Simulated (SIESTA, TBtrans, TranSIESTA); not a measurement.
# Transport through Rh(111) with the stacking steps -, first of a series

How does the conductance change along a series of junctions, the first being Rh(111) with the stacking steps -? The current runs along the third cell vector; the first and last atoms are layers of the leads.

Program: SIESTA 5.4.2, TranSIESTA 5.4.2 and TBtrans 5.4.2. Level of theory: PBE, numerical atomic orbitals (DZP), PseudoDojo norm-conserving files converted to PSML; Green functions with half-infinite leads, in the first sound run; inputs show where later runs differ. Results are calculated unless marked as measured.

## Step 1: Starting point

The cell holds 14 atoms: 14 Rh. Its edges and angles: a = 2.708 Å, b = 2.708 Å, c = 30.958 Å, α = 90.0°, β = 90.0°, γ = 60.0°. Regions: left electrode layer, 3 atoms (3 Rh); scattering region, 8 atoms (8 Rh); right electrode layer, 3 atoms (3 Rh). The structure's axis is c.

Structure file:

```xyz
14
Lattice="2.7082 0.0000 0.0000 1.3541 2.3454 0.0000 0.0000 0.0000 30.9575" Properties=species:S:1:pos:R:3 pbc="T T T"
Rh    0.0000    0.0000    1.1056
Rh    1.3541    0.7818    3.3169
Rh    2.7082    1.5636    5.5281
Rh    0.0000    0.0000    7.7394
Rh    1.3541    0.7818    9.9506
Rh    2.7082    1.5636   12.1619
Rh    1.3541    0.7818   14.3731
Rh    2.7082    1.5636   16.5844
Rh    0.0000    0.0000   18.7956
Rh    1.3541    0.7818   21.0069
Rh    2.7082    1.5636   23.2181
Rh    0.0000    0.0000   25.4294
Rh    1.3541    0.7818   27.6406
Rh    2.7082    1.5636   29.8519
```

## Step 2: The electrode

First the electrode alone: a periodic run of one principal layer, saved for the self-energies. Its Fermi level is the reference for all that follows.

Input file ELEC.fdf:

```
SystemLabel ELEC
NumberOfAtoms 3
NumberOfSpecies 1
%block ChemicalSpeciesLabel
  1 45 Rh
%endblock ChemicalSpeciesLabel
LatticeConstant 1.0 Ang
%block LatticeVectors
  2.708219 0.000000 0.000000
  1.354109 2.345386 0.000000
  0.000000 0.000000 6.633755
%endblock LatticeVectors
AtomicCoordinatesFormat Ang
%block AtomicCoordinatesAndAtomicSpecies
  0.000000 0.000000 1.105626 1
  1.354109 0.781795 3.316877 1
  2.708219 1.563591 5.528129 1
%endblock AtomicCoordinatesAndAtomicSpecies
XC.Functional GGA
XC.Authors PBE
PAO.BasisSize DZP
PAO.EnergyShift 0.01 Ry
PAO.SplitNorm 0.15
Mesh.Cutoff 300 Ry
ElectronicTemperature 300 K
Spin non-polarized
MaxSCFIterations 200
SCF.MustConverge true
SCF.DM.Tolerance 0.0001
SCF.H.Tolerance 0.001 eV
SCF.Mixer.Method Pulay
SCF.Mixer.Weight 0.05
SCF.Mixer.History 10
WriteMullikenPop 1
%block kgrid.MonkhorstPack
  10 0 0 0.0
  0 10 0 0.0
  0 0 14 0.0
%endblock kgrid.MonkhorstPack
Diag.ParallelOverK true
TS.HS.Save true
TS.DE.Save true
```

Command:

```
> OMP_NUM_THREADS=1 mpirun -n 4 siesta ELEC.fdf > s0.lead.out
```

Log:

```text
[set-up: chosen lines alone; mixer, timer, moment and ruler lines and repeats of a warning are left out throughout]
                           *  WELCOME TO SIESTA  *
reinit: Reading from file ELEC.fdf
reinit: System Label: ELEC
Semicore shell(s) with  8 electrons included in the valence for Rh
%block PAO.Basis                 # Define Basis set
# WARNING: This information might be incomplete!
Rh                    5                    # Species label, number of l-shells
 n=4   0   1                         # n, l, Nzeta
   2.635
   1.000
 n=5   0   2                         # n, l, Nzeta
   7.297      5.403
   1.000      1.000
 n=4   1   1                         # n, l, Nzeta
   2.985
   1.000
 n=5   1   1                         # n, l, Nzeta
   7.297
   1.000
 n=4   2   2                         # n, l, Nzeta
   4.772      3.173
   1.000      1.000
%endblock PAO.Basis
siesta: System type = bulk
initatomlists: Number of atoms, orbitals, and projectors:      3    57    54
redata: Spin configuration                          = none
redata: Mesh Cutoff                                 =   300.0000 Ry
redata: Max. number of SCF Iter                     =      200
Total number of electrons:    51.000000
siesta: k-grid: Number of k-points = 760
Attempting to read DM from file... Failed...
InitMesh: MESH = 30 x 30 x 72 = 64800
InitMesh: Mesh cutoff (required, used) =   300.000   325.573 Ry
[...]
iscf     Eharris(eV)        E_KS(eV)     FreeEng(eV)     dDmax    Ef(eV) dHmax(eV)
   scf:    1    -9536.334868    -9563.842358    -9563.849145  0.559254 -0.648019  9.566516
   scf:    2    -9567.253919    -9565.577622    -9565.584989  0.073238 -0.929451  8.491015
   scf:    3    -9574.593827    -9571.984480    -9571.993461  0.518503 -3.214007  0.125764
   scf:    4    -9571.987382    -9571.987808    -9571.996685  0.014478 -3.147985  0.137288
   scf:    5    -9571.989021    -9571.988486    -9571.997355  0.004695 -3.218385  0.022089
   scf:    6    -9571.988546    -9571.988521    -9571.997395  0.000928 -3.219198  0.011329
   scf:    7    -9571.988512    -9571.988518    -9571.997402  0.000516 -3.223856  0.000769
   scf:    8    -9571.988502    -9571.988511    -9571.997399  0.000321 -3.226416  0.005900
   scf:    9    -9571.988524    -9571.988518    -9571.997402  0.000343 -3.224550  0.000084
mix: Pulay -- inversion failed, > SVD [rank/size] 3 / 8
   scf:   10    -9571.988518    -9571.988518    -9571.997402  0.000008 -3.224629  0.000134
SCF Convergence by DM+H criterion
max |DM_out - DM_in|         :     0.0000082679
max |H_out - H_in|      (eV) :     0.0001337025
SCF cycle converged after 10 iterations
[...]
siesta: E_KS(eV) =            -9571.9885
[...]
Max    0.000007    constrained
[...]
siesta: Final energy (eV):
siesta:  Band Struct. =   -1559.755753
siesta:       Kinetic =    3160.759350
siesta:       Hartree =    1565.906330
siesta:         Edftu =       0.000000
siesta:       Eso     =       0.000000
siesta:    Ext. field =       0.000000
siesta:         Exch. =   -1450.779337
siesta:         Corr. =     -92.294585
siesta:     Bulk bias =       0.000000
siesta:   Exch.-corr. =   -1543.073922
siesta:  Ion-electron =   -6573.194441
siesta:       Ion-ion =   -6182.385835
siesta:       Ekinion =       0.000000
siesta: D3 dispersion =       0.000000
siesta:         Total =   -9571.988518
siesta:         Fermi =      -3.224629
[...]
WARNING: BASIS_ENTHALPY and BASIS_HARRIS_ENTHALPY files are deprecated. They will be removed in future releases.
[...]
Mulliken Atomic Populations:
Atom #   charge [q] valence [e]  Species
     1     0.000000   17.000000  Rh
     2     0.000000   17.000000  Rh
     3    -0.000000   17.000000  Rh
--------------------
 Total     0.000000
[...]
Job completed
Job completed
```

Elapsed: 17 s, on 4 MPI ranks of Intel Xeon Platinum 8375C at 2.90GHz (Ice Lake), shared host; peak memory 0.72 GiB.

Numbers from this step:

```yaml
free_energy: -9571.9974 eV
fermi_energy: -3.225 eV
orbitals: 57
largest_coupling_past_the_next_principal_layer: 0 eV
```

SIESTA lists orbital radii in bohr. The longest on the lead's atoms, 7.30 bohr, is 3.86 Å, so two such orbitals overlap up to 7.72 Å; the nearest atoms of layers two apart are 8.98 Å apart. The projectors of the pseudopotentials let the Hamiltonian reach a little farther than the overlap.

The open system couples each principal layer to its neighbours alone. The stored Hamiltonian has no element past the next layer.

## Step 3: The junction at zero bias, 14 atoms, case reversed stacking steps 1

This step: PBE, numerical atomic orbitals (DZP), PseudoDojo norm-conserving files converted to PSML; open system by non-equilibrium Green functions (TranSIESTA 5.4.2).

The scattering region is made self-consistent with the leads attached; the density comes from a contour in the complex plane, and the charge is free to flow in or out.

Input file DEV.fdf:

```
SystemLabel DEV
NumberOfAtoms 14
NumberOfSpecies 1
%block ChemicalSpeciesLabel
  1 45 Rh
%endblock ChemicalSpeciesLabel
LatticeConstant 1.0 Ang
%block LatticeVectors
  2.708219 0.000000 0.000000
  1.354109 2.345386 0.000000
  0.000000 0.000000 30.957521
%endblock LatticeVectors
AtomicCoordinatesFormat Ang
%block AtomicCoordinatesAndAtomicSpecies
  0.000000 0.000000 1.105626 1
  1.354109 0.781795 3.316877 1
  2.708219 1.563591 5.528129 1
  0.000000 0.000000 7.739380 1
  1.354109 0.781795 9.950632 1
  2.708219 1.563591 12.161883 1
  1.354109 0.781795 14.373135 1
  2.708219 1.563591 16.584386 1
  0.000000 0.000000 18.795638 1
  1.354109 0.781795 21.006890 1
  2.708219 1.563591 23.218141 1
  0.000000 0.000000 25.429393 1
  1.354109 0.781795 27.640644 1
  2.708219 1.563591 29.851896 1
%endblock AtomicCoordinatesAndAtomicSpecies
XC.Functional GGA
XC.Authors PBE
PAO.BasisSize DZP
PAO.EnergyShift 0.01 Ry
PAO.SplitNorm 0.15
Mesh.Cutoff 300 Ry
ElectronicTemperature 300 K
Spin non-polarized
MaxSCFIterations 200
SCF.MustConverge true
SCF.DM.Tolerance 0.002
SCF.H.Tolerance 0.03 eV
TS.SCF.DM.Tolerance 0.0001
TS.SCF.H.Tolerance 2.205e-04 Ry
SCF.Mixer.Method Pulay
SCF.Mixer.Weight 0.05
SCF.Mixer.History 10
WriteMullikenPop 1
%block kgrid.MonkhorstPack
  10 0 0 0.0
  0 10 0 0.0
  0 0 2 0.0
%endblock kgrid.MonkhorstPack
%block TS.Elecs
  Left
  Right
%endblock TS.Elecs
%block TS.Elec.Left
  HS ELEC.TSHS
  DM-init bulk
  chemical-potential Left
  semi-inf-direction -A3
  electrode-position 1
  bulk true
  Eta 0.0001 eV
  Out-of-core true
  tbt.Out-of-core false
%endblock TS.Elec.Left
%block TS.Elec.Right
  HS ELEC.TSHS
  DM-init bulk
  chemical-potential Right
  semi-inf-direction +A3
  electrode-position end -1
  bulk true
  Eta 0.0001 eV
  Out-of-core true
  tbt.Out-of-core false
%endblock TS.Elec.Right
%block TS.ChemPots
  Left
  Right
%endblock TS.ChemPots
%block TS.ChemPot.Left
  mu V/2
  contour.eq
    begin
      C-Left
      T-Left
    end
%endblock TS.ChemPot.Left
%block TS.Contour.C-Left
  part circle
  from -100.0 eV + V/2 to -10 kT + V/2
  points 40
  method g-legendre
%endblock TS.Contour.C-Left
%block TS.Contour.T-Left
  part tail
  from prev to inf
  points 10
  method g-fermi
%endblock TS.Contour.T-Left
%block TS.ChemPot.Right
  mu -V/2
  contour.eq
    begin
      C-Right
      T-Right
    end
%endblock TS.ChemPot.Right
%block TS.Contour.C-Right
  part circle
  from -100.0 eV - V/2 to -10 kT - V/2
  points 40
  method g-legendre
%endblock TS.Contour.C-Right
%block TS.Contour.T-Right
  part tail
  from prev to inf
  points 10
  method g-fermi
%endblock TS.Contour.T-Right
TS.Elecs.Neglect.Principal true
TS.Contours.Eq.Pole 2.5 eV
%block TS.Contours.nEq
  neq
%endblock TS.Contours.nEq
%block TS.Contour.nEq.neq
  part line
  from -|V|/2 - 5 kT to |V|/2 + 5 kT
  delta 0.02 eV
  method mid-rule
%endblock TS.Contour.nEq.neq
Diag.ParallelOverK true
SaveElectrostaticPotential true
DM.UseSaveDM true
SolutionMethod transiesta
TS.Voltage 0 eV
TS.SCF.dQ.Converge false
TS.Contours.nEq.Eta 0.005 eV
```

Command:

```
> OMP_NUM_THREADS=1 mpirun -n 4 siesta DEV.fdf > s0.scf0.out
```

Log:

```text
[set-up: chosen lines alone; mixer, timer, moment and ruler lines and repeats of a warning are left out throughout]
                           *  WELCOME TO SIESTA  *
reinit: Reading from file DEV.fdf
reinit: System Label: DEV
Semicore shell(s) with  8 electrons included in the valence for Rh
# WARNING: This information might be incomplete!
siesta: System type = bulk
initatomlists: Number of atoms, orbitals, and projectors:     14   266   252
redata: Spin configuration                          = none
redata: Mesh Cutoff                                 =   300.0000 Ry
redata: Max. number of SCF Iter                     =      200
Total number of electrons:   238.000000
siesta: k-grid: Number of k-points = 116
Electrode: Left has very few k-points in the semi-infinite direction, at least 20 is recommended.
ts: Voltage                                         =    0.0000 Volts
ts: Electronic temperature                          =  300.000000 K
ts: Solution method                                 =    BTD
ts:           >> Electrodes <<
ts: >> Left
ts:   Semi-infinite direction for electrode         = negative wrt. E3
ts:   Chemical shift                                =    0.000000 eV
ts:   Electronic temperature                        =  300.000000 K
ts:   Bulk H, S in electrode region                 =    T
ts: >> Right
ts:   Semi-infinite direction for electrode         = positive wrt. E3
ts:   Chemical shift                                =    0.000000 eV
ts:   Electronic temperature                        =  300.000000 K
ts:   Bulk H, S in electrode region                 =    T
ts:            >> Residual contour <<
ts:    Number of poles                              =   16
ts:          >> Equilibrium contour <<
 Left principal cell is perfect!
 Right principal cell is perfect!
Attempting to read DM, EDM from TSDE file... Failed...
Attempting to read DM from file... Failed...
transiesta: Initialization run using siesta
InitMesh: MESH = 30 x 30 x 324 = 291600
InitMesh: Mesh cutoff (required, used) =   300.000   302.733 Ry
[...]
iscf     Eharris(eV)        E_KS(eV)     FreeEng(eV)     dDmax    Ef(eV) dHmax(eV)
   scf:    1   -44501.187255   -44630.663471   -44630.695341  0.578105 -0.634378 25.432547
   scf:    2   -44154.518018   -44481.311604   -44481.351328  0.188446 -1.348863218.182973
   scf:    3   -44351.193529   -44596.756381   -44596.792904  0.240455 -0.937904126.797887
   scf:    4   -44601.441767   -44599.268205   -44599.304955  0.023280 -0.888393120.516304
   scf:    5   -44661.789220   -44647.159714   -44647.204701  0.507699 -3.822705 73.809134
   scf:    6   -44673.946883   -44664.159086   -44664.203879  0.105202 -4.389925 29.852806
   scf:    7   -44666.151777   -44665.317003   -44665.361527  0.006596 -4.364993 27.475720
   scf:    8   -44669.635218   -44667.777619   -44667.821524  0.012890 -4.352099 16.381889
   scf:    9   -44668.463449   -44669.141845   -44669.185201  0.023982 -4.333947  3.628765
   scf:   10   -44668.769554   -44668.996374   -44669.039894  0.006340 -4.327579  3.248493
   scf:   11   -44669.024056   -44669.010502   -44669.054020  0.000281 -4.326600  2.828267
   scf:   12   -44668.505862   -44668.850475   -44668.893848  0.006506 -4.355615  9.820070
   scf:   13   -44669.294736   -44669.125091   -44669.168538  0.003509 -4.366756  4.171494
   scf:   14   -44669.202039   -44669.204176   -44669.247657  0.004782 -4.377704  0.532374
   scf:   15   -44669.205679   -44669.205279   -44669.248781  0.002281 -4.393569  0.286871
   scf:   16   -44669.205480   -44669.205470   -44669.248979  0.000392 -4.400884  0.037255
   scf:   17   -44669.205429   -44669.205461   -44669.248979  0.000277 -4.407080  0.053867
   scf:   18   -44669.205486   -44669.205475   -44669.248990  0.000144 -4.405889  0.022873
SCF Convergence by DM+H criterion
max |DM_out - DM_in|         :     0.0001435252
max |H_out - H_in|      (eV) :     0.0228729249
SCF cycle converged after 18 iterations
[...]
*  WELCOME TO TRANSIESTA  *
[...]
transiesta: Initializing bulk DM in electrodes.
[...]
transiesta: Charge distribution, target =    238.00000
Total charge                  [Q]  :    238.00153
Device                        [D]  :    135.49289
Left                          [E1] :    50.49311
Left                 / device [C1] :     0.50780
Right                         [E2] :    50.49311
Right                / device [C2] :     0.50773
Other                         [O]  :      0.50689
Excess charge                [dQ]  :  1.53198E-03
ts-q:         D        E1        C1        E2        C2         dQ
ts-q:   135.329    50.493     0.461    50.493     0.523 -0.194E+00
[...]
iscf     Eharris(eV)        E_KS(eV)     FreeEng(eV)     dDmax    Ef(eV) dHmax(eV)
ts-scf:    1   -52135.567570   -52139.069642   -52139.069642  0.016883 -4.405889 10.177363
ts-q:   140.754    50.493     0.733    50.493     0.221  0.520E+01
ts-scf:    2   -50366.745297   -51805.978049   -51805.978049  0.462970 -4.405889321.520496
ts-q:   135.374    50.493     0.660    50.493     0.338 -0.134E+00
[... further lines left out ...]
ts-q:   135.480    50.493     0.516    50.493     0.507 -0.373E-02
ts-scf:    8   -52140.969545   -52141.034209   -52141.034209  0.002769 -4.405889  0.928566
ts-q:   135.488    50.493     0.507    50.493     0.507 -0.455E-02
ts-scf:    9   -52140.705814   -52140.872616   -52140.872616  0.003403 -4.405889  0.187213
ts-q:   135.489    50.493     0.510    50.493     0.508  0.583E-04
ts-scf:   10   -52141.147142   -52141.007087   -52141.007087  0.001198 -4.405889  0.187928
ts-q:   135.493    50.493     0.508    50.493     0.508  0.213E-02
ts-scf:   11   -52141.143461   -52141.074156   -52141.074156  0.001691 -4.405889  0.042166
ts-q:   135.492    50.493     0.508    50.493     0.507  0.347E-03
ts-scf:   12   -52141.036709   -52141.056493   -52141.056493  0.000365 -4.405889  0.031905
ts-q:   135.493    50.493     0.509    50.493     0.508  0.193E-02
ts-scf:   13   -52141.143474   -52141.099064   -52141.099064  0.000542 -4.405889  0.053929
ts-q:   135.492    50.493     0.508    50.493     0.507  0.617E-03
ts-scf:   14   -52141.060877   -52141.080768   -52141.080768  0.000522 -4.405889  0.003091
ts-q:   135.492    50.493     0.508    50.493     0.507  0.626E-03
ts-scf:   15   -52141.084020   -52141.082389   -52141.082389  0.000059 -4.405889  0.007360
ts-q:   135.492    50.493     0.508    50.493     0.507  0.449E-03
ts-scf:   16   -52141.058699   -52141.070650   -52141.070650  0.000192 -4.405889  0.006005
ts-q:   135.492    50.493     0.508    50.493     0.507  0.420E-03
ts-scf:   17   -52141.064480   -52141.067582   -52141.067582  0.000052 -4.405889  0.004294
ts-q:   135.492    50.493     0.508    50.493     0.507  0.427E-03
ts-scf:   18   -52141.066264   -52141.066919   -52141.066919  0.000034 -4.405889  0.004640
ts-q:   135.492    50.493     0.508    50.493     0.507  0.434E-03
ts-scf:   19   -52141.062446   -52141.064679   -52141.064679  0.000052 -4.405889  0.001704
SCF Convergence by DM+H criterion
max |DM_out - DM_in|         :     0.0000518423
max |H_out - H_in|      (eV) :     0.0017039739
     Q(TS) - Q(dev)          :     0.0004335037
SCF cycle converged after 19 iterations
[...]
siesta: E_KS(eV) =           -44669.2223
[...]
Max    0.154079    constrained
[...]
Max    0.154079    constrained
[...]
transiesta: Charge distribution, target =    238.00000
Total charge                  [Q]  :    238.00043
Device                        [D]  :    135.49224
Left                          [E1] :    50.49311
Left                 / device [C1] :     0.50767
Right                         [E2] :    50.49311
Right                / device [C2] :     0.50741
Other                         [O]  :      0.50689
Excess charge                [dQ]  :  4.33504E-04
[...]
siesta: Final energy (eV):
siesta:  Band Struct. =   -7562.489207
siesta:       Kinetic =   14750.925728
siesta:       Hartree =    7024.097592
siesta:         Edftu =       0.000000
siesta:       Eso     =       0.000000
siesta:    Ext. field =       0.000000
siesta:         Exch. =   -6770.358842
siesta:         Corr. =    -430.716322
siesta:     Bulk bias =       0.000000
siesta:   Exch.-corr. =   -7201.075164
siesta:  Ion-electron =  -30392.234925
siesta:       Ion-ion =  -28850.935517
siesta:       Ekinion =       0.000000
siesta: D3 dispersion =       0.000000
siesta:         Total =  -44669.222287
ts:         E-dN  =       0.000000
ts:     Band Stru =   -4330.786631
ts:       Kinetic =    8435.181720
ts:      Ion-elec =  -31548.333309
ts:         Total =  -52141.064679
siesta:         Fermi =      -4.405889
siesta: Atomic forces (eV/Ang):
siesta:      1   -0.000000    0.000000    0.000240
siesta:      2    0.000001    0.000000   -0.063059
siesta:      3   -0.000006   -0.000004   -0.090915
siesta:      4    0.000002    0.000001    0.023179
siesta:      5    0.000001    0.000001   -0.044777
siesta:      6   -0.000085   -0.000050   -0.153163
siesta:      7    0.000085    0.000050    0.154079
siesta:      8   -0.000001   -0.000001    0.045941
siesta:      9   -0.000001   -0.000000   -0.056070
siesta:     10   -0.000001    0.000000   -0.001354
siesta:     11    0.000000    0.000000    0.016360
siesta:     12    0.000004    0.000002    0.111086
siesta:     13    0.000002    0.000001    0.057600
siesta:     14   -0.000001   -0.000001   -0.000039
siesta: ----------------------------------------
siesta:    Tot    0.000000   -0.000001   -0.000892
[...]
WARNING: BASIS_ENTHALPY and BASIS_HARRIS_ENTHALPY files are deprecated. They will be removed in future releases.
[...]
Mulliken Atomic Populations:
Atom #   charge [q] valence [e]  Species
     1    -0.000000   17.000000  Rh
     2     0.000026   16.999974  Rh
     3    -0.000415   17.000415  Rh
     4    -0.000181   17.000181  Rh
     5     0.007149   16.992851  Rh
     6    -0.006860   17.006860  Rh
     7    -0.006581   17.006581  Rh
     8     0.007245   16.992755  Rh
     9    -0.001503   17.001503  Rh
    10     0.000694   16.999306  Rh
    11     0.000254   16.999746  Rh
    12    -0.000277   17.000277  Rh
    13     0.000016   16.999984  Rh
    14    -0.000000   17.000000  Rh
--------------------
 Total    -0.000434
[...]
Job completed
Job completed
```

Elapsed: 3.9 min, on 4 MPI ranks; peak memory 0.98 GiB.

Numbers from this step:

```yaml
orbitals: 266
excess_charge_of_the_open_region: 4.34e-4 e
```

The open region is not held to a fixed charge; it ends 4.3e-4 electron over neutrality, which is small.

(Part 1 of 4 ends here.)

[Logs are printed without paths, hosts, clocks, repeated set-up lines and the standing remarks that a program may print on its own settings, such as how far it seeks lower states.]

[Hosts, paths, dates, database ids (printed as entryN), source tags and the programs' standing remarks are cut or masked in the printed files.]

[The hand estimate by Mott's formula is printed only where it lies within 25 % of the full integral.]
